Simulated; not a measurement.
## Lattice dynamics of LiBr (model cell, started as zinc blende)

Aim: the vibrations of LiBr (model cell, started as zinc blende), their spectra, and whether the structure is stable.

Main program and level: unnamed code; DFT PBEsol, scalar-relativistic, plane waves, PAW.

Most raw output is cut from this account.

The structure was built from a prototype and need not be the compound's stable phase.

## Step 1: Starting point

The structure is cubic, space group F-43m (No. 216). Conventional cell: a = 5.905 Å, b = 5.905 Å, c = 5.905 Å, α = 90.00°, β = 90.00°, γ = 90.00°. Nearest to Li lie 4 Br at 2.56 Å. Br has 4 Li at 2.56 Å nearest. Farther neighbours and most contacts between anions are not listed.

## Step 2: Relaxation

The cell and atoms are relaxed, since residual forces and stress would shift the frequencies.

Input file input.yaml:

```yaml
crystal:
  lattice:
    - [0.0, 2.95234, 2.95234]
    - [2.95234, 0.0, 2.95234]
    - [2.95234, 2.95234, 0.0]
  atoms:
    - { symbol: Li, position: [0.0, 0.0, 0.0] }
    - { symbol: Br, position: [0.25, 0.25, 0.25] }
kpoints:
  mp_grid: { grid: [6, 6, 6] }
hamiltonian:
  xc: pbesol
scf:
  occupations: { method: gaussian, width: 0.02 }
output:
  forces: true
  stress: true
  eigenvalues: true
relax:
  adjacent_minimum: "off"
  f_tol: 0.005
  max_steps: 80
  cell: { stress_tol: 0.05 }
```

Command:

```sh
$ dft run input.yaml --threads 4 --pin off --max-ram 7168MiB --backend cpu --events-out ev --progress --plain --runs-dir out
```

Wall time 1.3 s (4 threads of Arm Neoverse V2, shared host); peak memory 0.15 GiB; 4 s of CPU time.

Relaxation path:

```
step  energy less that of the first step (eV)  largest force component (eV/Å)  pressure (GPa)  volume (Å³)
   1                                   0.0000                          0.0000           -0.93        51.47
   2                                  -0.0068                          0.0000           -0.35        49.82
   3                                  -0.0078                          0.0000            0.03        48.88
  4*                                  -0.0076                          0.0000            0.03        48.88
```

Relaxation steps marked * repeat the geometry before them on a plane-wave basis chosen anew for their cell, so energy and pressure can jump there.

Forces are held to the 24 operations that the run works with; a distortion that breaks them can't arise in this run.

```
conventional cell, symmetrised  before  after  change
                         a (Å)   5.905  5.804  -1.7 %
                         b (Å)   5.905  5.804  -1.7 %
                         c (Å)   5.905  5.804  -1.7 %
              volume (Å³/atom)   25.73  24.44  -5.0 %
```

Final coordinates:

```xyz
2
Lattice="0.0000 2.9019 2.9019 2.9019 0.0000 2.9019 2.9019 2.9019 0.0000" Properties=species:S:1:pos:R:3 pbc="T T T"
Li    0.0000    0.0000    0.0000
Br    1.4510    1.4510    1.4510
```

This step gave:

* pressure: 0.03409 GPa
* gap on the k-mesh: 4.860 eV
* volume per atom: 24.44 Å³
* direct gap on mesh: 4.860 eV

In this step the volume went from 25.73 to 24.44 Å³/atom.

## Step 3: Tight relaxation

Phonons need a cell at rest on their own settings, so the relaxation is repeated with tight tolerances on forces and stress, using the mesh and the filling of the phonon run that follows.

Input file input.yaml:

```yaml
crystal:
  lattice:
    - [0.0, 2.9019250848, 2.9019250848]
    - [2.9019250848, 0.0, 2.9019250848]
    - [2.9019250848, 2.9019250848, 0.0]
  atoms:
    - { symbol: Li, position: [0.0, 0.0, 0.0] }
    - { symbol: Br, position: [0.25, 0.25, 0.25] }
kpoints:
  mp_grid: { grid: [8, 8, 8] }
hamiltonian:
  xc: pbesol
scf:
  occupations: { method: fixed }
output:
  forces: true
  stress: true
  eigenvalues: true
relax:
  adjacent_minimum: "off"
  f_tol: 0.001
  max_steps: 60
  cell: { stress_tol: 0.01 }
```

It took 1.8 s on 4 threads; peak memory 0.16 GiB.

Little changed from the start: no atom moved by 0.005 Å and no cell edge by 0.1 %.

This step gave:

```yaml
pressure: -5.34e-5 GPa
gap_on_the_k_mesh: 4.856 eV
volume_per_atom: 24.48 Å³
direct_gap_on_mesh: 4.856 eV
```

The forces vanish by symmetry and the pressure is 0.000 GPa, within the tolerances set. The cell now holds 24.48 Å³/atom.

## Step 4: Linear response at the zone centre

The zone centre comes first: it holds the modes that light can see, as far as symmetry allows. The response to a homogeneous field gives the Born charges and the dielectric tensor, and its change with displacement the Raman tensors.

input.yaml, the sections that differ from step 3:

```yaml
crystal:
  lattice:
    - [0.0, 2.9034750099, 2.9034750099]
    - [2.9034750099, 0.0, 2.9034750099]
    - [2.9034750099, 2.9034750099, 0.0]
  atoms:
    - { symbol: Li, position: [0.0, 0.0, 0.0] }
    - { symbol: Br, position: [0.25, 0.25, 0.25] }
output:
  eigenvalues: true
phonons:
  method: dfpt
  dielectric: true
  rigid_motions: translations
  raman: true
# kpoints, hamiltonian, scf: as in step 3
# relax: removed
```

Wall time 26 s (4 threads); peak memory 0.35 GiB.

This step gave:

```
sum-rule residual before enforcement                    : 1.14e-4 eV/Å²
miss of the charge sum rule                             : 9.77e-6 e
point group                                             : -43m
highest optical mode at the zone centre (no LO-TO term) : 291.4 cm⁻¹
lowest optical zone-centre mode                         : 291.4 cm⁻¹
mean high-frequency dielectric constant                 : 2.841
largest Born charge (third of the trace)                : 1.017 e
mean static dielectric constant                         : 4.759
top of the zone-centre spectrum with the field          : 377.2 cm⁻¹
```

Without the LO-TO term. Patterns of degenerate modes are one choice out of their space. The modes at Γ (shares of kinetic energy by element, %):

```
mode  frequency (cm⁻¹)  symmetry  Li %  Br %
   1               0.0  acoustic     8    92
   2               0.0  acoustic     8    92
   3               0.0  acoustic     8    92
   4             291.4        T2    92     8
   5             291.4        T2    92     8
   6             291.4        T2    92     8
```

Displacements in mode 5 (291.4 cm⁻¹), the largest set to 1:
```
Li1  0.00  1.00 -0.01
Br2  0.00 -0.09  0.00
```

Optical modes at the zone centre, without and with the macroscopic field of the longitudinal modes; each column is sorted by frequency, so a row need not hold one and the same mode. Modes with and without the field, by row:

```
rank among optical modes  no field (cm⁻¹)  q along (1, 0, 0) (cm⁻¹)
                       1            291.4                     291.4
                       2            291.4                     291.4
                       3            291.4                     377.2
```

Born charge (rows field, columns displacement) (e), principal values of the symmetric part by kind of site:

```
atom  atoms with these values    low  middle   high   mean
 Li1                        1   1.02    1.02   1.02   1.02
 Br2                        1  -1.02   -1.02  -1.02  -1.02
```

In full for Br2:

```
-1.02  0.00  0.00
 0.00 -1.02  0.00
 0.00  0.00 -1.02
```

High-frequency dielectric tensor:

```
2.84 0.00 0.00
0.00 2.84 0.00
0.00 0.00 2.84
```

Static dielectric tensor (ions relaxed, fixed cell):

```
4.76 0.00 0.00
0.00 4.76 0.00
0.00 0.00 4.76
```

Transverse modes. Lines of the infrared spectrum (strongest = 100):

```
position (cm⁻¹)  label  relative intensity
            291     T2                 100
```

Activity x (w_L - w)^4 (n + 1)/w, 532 nm, 300 K; modes without the macroscopic field alone. Raman lines, with heights relative to the strongest:

```
position (cm⁻¹)  label  relative intensity
            291     T2                 100
```

Static second-order susceptibility (pm/V), twice the coefficient d of second-harmonic generation. Second order susceptibility, by row:

```
field along  xx  yy  zz     yz     xz     xy
          x   0   0   0  -0.65      0      0
          y   0   0   0      0  -0.65      0
          z   0   0   0      0      0  -0.65
```

Before it was imposed, the acoustic sum rule was missed by 1.1e-4 eV/Å² and the charge sum rule by 9.8e-6 e. Small misses are needed for a sound result but don't prove that mesh and cutoff are converged. The lowest optical mode is real, 291 cm⁻¹.

## Step 5: Phonons on a q mesh

Stability and thermal properties need the whole zone. Linear response on a 4×4×4 q mesh gives force constants as far as a supercell of that size would, and the tensors from the zone-centre run are typed in so that the long-range dipole term is interpolated apart.

input.yaml, the sections that differ from step 4:

```yaml
phonons:
  method: dfpt
  qmesh: [4, 4, 4]
  temperatures: { t_max: 1000, t_step: 50 }
  qpath:
    path:
      - [[0.0, 0.0, 0.0], [-0.5, -0.5, 0.0], [-0.375, -0.375, 0.25]]
      - [[-0.375, 0.0, 0.375], [0.0, 0.0, 0.0], [0.0, 0.0, 0.5], [-0.5, -0.25, 0.25], [-0.5, -0.5, 0.0]]
    npoints: 10
  non_analytic_term:
    high_frequency_dielectric_tensor: [[2.8405, 0.0, 0.0], [0.0, 2.8405, 0.0], [0.0, 0.0, 2.8405]]
    born_effective_charges:
      - { species: Li, tensor: [[1.0173, 0.0, 0.0], [0.0, 1.0173, 0.0], [0.0, 0.0, 1.0173]] }
      - { species: Br, tensor: [[-1.0173, 0.0, 0.0], [0.0, -1.0173, 0.0], [0.0, 0.0, -1.0173]] }
    source: "zone-centre run at this cell"
# crystal, kpoints, hamiltonian, scf, output: as in step 4
```

It took 38 s on 4 threads; peak memory 0.47 GiB.

This step gave:

- sum-rule residual before enforcement: 1.18e-4 eV/Å²
- lowest frequency on the path: 0 cm⁻¹
- highest frequency on the path or at a solved wavevector: 377.2 cm⁻¹
- mean frequency: 190 cm⁻¹
- Debye temperature (second moment): 422 K
- logarithmic mean frequency: 140.1 cm⁻¹
- lowest mode on the q mesh (acoustic modes at Γ apart): 29.12 cm⁻¹
- zero-point energy per atom: 35.33 meV
- heat capacity at 300 K: 22.72 J/(mol atoms K)
- vibrational entropy at 300 K: 36.04 J/(mol atoms K)
- edges of the widest gap between branches, on path and mesh: 112.1, 285 cm⁻¹

Frequencies (cm⁻¹) solved at each irreducible wavevector; negative means imaginary. Frequencies by wavevector, by row:

```
q in reciprocal lattice units  star  mode 1  mode 2  mode 3  mode 4  mode 5  mode 6
                        0 0 0     1       0       0       0   291.4   291.4   291.4
                     0 0 0.25     8    29.1    29.1    77.6   290.3   290.3     366
                     0 0 -0.5     4    39.8    39.8   112.1   289.9   289.9   353.4
                  0 0.25 0.25     6    44.4    44.4    77.3     288     288   372.7
                  0 0.25 -0.5    24    52.4    70.2     104   287.2   293.4   350.7
                 0 0.25 -0.25    12    42.3    71.2    95.9   289.1   295.9   346.9
                  0 -0.5 -0.5     3    60.7    60.7   111.7     285     285   369.1
              0.25 -0.5 -0.25     6    73.6    74.8   103.8   285.1   301.6   338.3
```

Interpolated from a 4×4×4 q mesh, with the LO-TO term (at Γ the limit along the path; where Γ stands inside the path, tables give the limit on arrival). Phonon branches along the path, in cm⁻¹:

```
    point  branch 1  branch 2  branch 3  branch 4  branch 5  branch 6
        Γ         0         0         0       291       291       377
  halfway        44        44        77       288       288       373
        X        61        61       112       285       285       369
  halfway        59        68       110       286       287       362
        U        55        81       106       287       292       349
jump to K        55        81       106       287       292       349
  halfway        32        56        81       291       294       357
        Γ         0         0         0       291       291       377
  halfway        29        29        78       290       290       366
        L        40        40       112       290       290       353
  halfway        52        69       107       287       296       344
        W        74        75       104       285       302       338
  halfway        67        67       108       285       291       356
        X        61        61       112       285       285       369
```

Tetrahedra on a 20×20×20 mesh, mean over bins of 5 cm-1. Interpolated from a 4×4×4 q mesh. The phonon density of states by wavenumber; read off at these points:

```
wavenumber (cm⁻¹)  phonon density of states (1/cm⁻¹/cell)
                2                                  1.0e-4
               12                                 0.00224
               22                                 0.00678
               32                                  0.0154
               42                                  0.0437
               52                                  0.0516
               58                                  0.0564
               62                                  0.0489
               72                                  0.0346
               82                                  0.0128
               92                                  0.0141
              102                                  0.0641
              112                                 0.00504
              122                                       0
              132                                       0
              142                                       0
              152                                       0
              162                                       0
              172                                       0
              182                                       0
              198                                       0
              208                                       0
              218                                       0
              228                                       0
              238                                       0
              248                                       0
              258                                       0
              268                                       0
              278                                       0
              288                                   0.193
              298                                  0.0570
              308                                       0
              318                                       0
              328                                       0
              338                                 0.00213
              348                                  0.0419
              358                                  0.0278
              368                                  0.0206
              378                                 0.00151
```

The partial phonon density of states has structure finer than the step of the table below, so its rows give means over 20 cm⁻¹, whole bins alone (the curve runs from -10 to 398 cm⁻¹). Peaks (cm⁻¹: height): Br 59.3: 0.0510, 105.5: 0.0607, 290.3: 0.0114; Li 290.3: 0.148, 346.7: 0.0399.

Phonopy on the run's constants, 17x17x17 mesh, Gaussian sigma 2.9 cm-1. Interpolated from a 4×4×4 q mesh. The partial phonon density of states by wavenumber; means over each step; values in 1/cm⁻¹/cell:

```
wavenumber (cm⁻¹)       Br       Li
                0   3.4e-4   2.9e-5
               20  0.00568   4.8e-4
               40   0.0307  0.00242
               60   0.0447  0.00320
               80   0.0224  0.00128
              100   0.0346   4.4e-4
              120  0.00374   2.1e-5
              140        0        0
              160        0        0
              180        0        0
              200        0        0
              220        0        0
              240        0        0
              260        0        0
              280  0.00347   0.0445
              300  0.00344   0.0486
              320   2.0e-7   6.1e-6
              340   1.5e-4   0.0193
              360   6.1e-4   0.0262
              380   2.0e-4  0.00354
```

(Continued in part 2 of 2.)

[Logs are printed without paths, hosts, clocks, repeated set-up lines and the standing remarks that a program may print on its own settings, such as how far it seeks lower states.]

[Hosts, paths, dates, database ids (printed as entryN), source tags and the programs' standing remarks are cut or masked in the printed files.]
